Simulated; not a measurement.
Some values are withheld and marked by numbers in brackets.

Lattice dynamics of (AlN)2(MgO)2 [0001] superlattice, started as wurtzite. Symmetry: P3m1, No. 156, trigonal system. Conventional cell: a = 3.419 Å, b = 3.419 Å, c = 8.615 Å, α = 90.00°, β = 90.00°, γ = 120.00°. Nearest to Al lie 4 O at 1.86 to 1.97 Å and 1 N at 1.90 Å. Al has 4 N at 1.91 to 2.02 Å and 1 O at 2.37 Å nearest. Nearest to Mg lie 4 N at 1.97 to 2.31 Å and 1 O at 2.54 Å. Mg has 4 O at 2.02 to 2.25 Å and 1 N at 2.09 Å nearest. N has 4 Al at 1.90 to 2.02 Å and 1 Mg at 2.31 Å nearest. N has 1 Al at 1.91 Å and 4 Mg at 1.97 to 2.09 Å nearest. Farther neighbours and most contacts between anions are not listed. The calculation used DFT PBE, scalar-relativistic, plane waves, PAW, with cutoff 420 eV, 9×9×4 k-mesh, fixed occupations in one of its runs. The space group (within 0.01 Å) is P3m1, the volume per atom is 10.9 Å³ and the gap on the k-mesh is 1.93 eV. The highest optical mode at the zone centre (no LO-TO term) is [1], the top of the zone-centre spectrum with the field is 819 cm⁻¹ and the lowest optical zone-centre mode is 173 cm⁻¹. The mean high-frequency dielectric constant is 4.06. The mean static dielectric constant is 13.3 and the largest Born charge (third of the trace) is 2.84 e. The imaginary modes at Γ (the only wavevector solved) are none. It took 1 run, 11 min in all on 4 threads of Arm Neoverse V1, shared host (the runs of this entry). The structure was built from a prototype and need not be the compound's stable phase. The starting cell was built on a prototype and not taken from a measurement, so the phase need not exist. The tensors are the static, non-resonant ones, while 532 nm light (2.33 eV) lies above the computed gap. These are harmonic frequencies at zero temperature: anharmonic shifts, linewidths and thermal expansion are left out.

Q: Give the missing entries.

[1] highest optical mode at the zone centre (no LO-TO term) ((AlN)2(MgO)2 [0001] superlattice, started as wurtzite): 750 cm⁻¹. Without the field, the optical modes at Γ span 173 to 750 cm⁻¹.

[Hosts, paths, dates, database ids (printed as entryN), source tags and the programs' standing remarks are cut or masked in the printed files.]
